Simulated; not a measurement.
## Tl2PtC2 (built on the sites of a database entry of Na2PdC2), mode at q = (0, -0.5, 0) of 16.8i cm⁻¹, pattern of space group no. 11: energy from the parent against largest atomic shift, fitted and tested on a withheld row

System: Tl2PtC2 (built on the sites of a database entry of Na2PdC2), mode at q = (0, -0.5, 0) of 16.8i cm⁻¹, pattern of space group no. 11, 4 Tl, 2 Pt and 4 C in the cell. Cell as run: a = 4.907, b = 5.210, c = 8.499 Å, angles 90.0, 90.0, 90.0°, 10 atoms. From the study “What Tl2PtC2 (built on the sites of a database entry of Na2PdC2) distorts into”.

Method: DFT PBEsol, scalar-relativistic, plane waves, PAW. Settings shared by all rows: cutoff 420 eV, Methfessel-Paxton occupations, smearing width 0.15 eV. Each path keeps the symmetry of its pattern, so a lower phase may lie along a pattern not tried. Spin-orbit coupling is left out, which can matter for the heavy elements here. The starting cell was built on a prototype and not taken from a measurement, so the phase need not exist.

The table, with one value held back:

| largest atomic shift (Å) | energy from the parent (meV/atom) |
| --- | --- |
| 0 | 0.000 |
| 0.04 | -0.006 |
| 0.08 | -0.033 |
| 0.14 | ? |
| 0.22 | -0.533 |
| 0.32 | -1.234 |
| 0.45 | -2.313 |
| 0.6 | -3.121 |

What energy from the parent should the row at largest atomic shift = 0.14 Å hold? Fit a suitable law to the other rows.

**Law.** Measured from the parent, where it is zero, the energy is expanded in even powers of the amplitude, as for a mode whose two signs are alike. In symbols, E = c2 u² + c4 u⁴ + c6 u⁶, with energy from the parent in meV/atom.

**Fit.** Least squares on 6 rows gives c2 = -10.9424, c4 = -14.0255 and c6 = 56.5187.

```
largest atomic shift (Å)  computed      fit  computed − fit
                    0.04    -0.006  -0.0175          0.0115
                    0.08    -0.033  -0.0706          0.0376
                    0.22    -0.533  -0.5561          0.0231
                    0.32    -1.234  -1.2069         -0.0271
                    0.45    -2.313  -2.3217          0.0087
                     0.6    -3.121  -3.1200         -0.0010
```

The quadratic term is negative, so the parent is unstable along this mode; the fit's minimum lies at u = 0.592 Å, 3.12 meV/atom down.

**Prediction.** At largest atomic shift = 0.14 Å the law predicts -0.2194 meV/atom. The computed value is -0.153 meV/atom, 0.0664 above the prediction. The row lies between fitted rows, so this is an interpolation. The miss is 3 times the rms residual of the fit, 0.0219.

So the prediction fails: the law follows the fitted rows but not this one.

Measured cost of this study's runs, whether or not they are used above (PBEsol, Tl2PtC2, cutoff 420 eV), all on 8 threads of Arm Neoverse V2, shared host:

| run | atoms | k-mesh | q-mesh | runs | wall time |
| --- | --- | --- | --- | --- | --- |
| SCF | 5 | 6×6×4 | – | 1 | 0.66 s |
| cell relaxation | 5 | 6×6×4 | – | 1 | 7.3 s |
| cell relaxation | 5 | 9×9×6 | – | 1 | 7.5 s |
| cell relaxation | 5 | 10×10×6 | – | 1 | 6.8 s |
| DFPT phonons | 5 | 10×10×6 | – | 1 | 50 s |
| DFPT phonons | 5 | 10×10×6 | 2×2×2 | 1 | 5 min |
| SCF | 10 | 6×6×4 | – | 9 | 5 to 6.1 s each |

[Logs are printed without paths, hosts, clocks, repeated set-up lines and the standing remarks that a program may print on its own settings, such as how far it seeks lower states.]

[Hosts, paths, dates, database ids (printed as entryN), source tags and the programs' standing remarks are cut or masked in the printed files.]
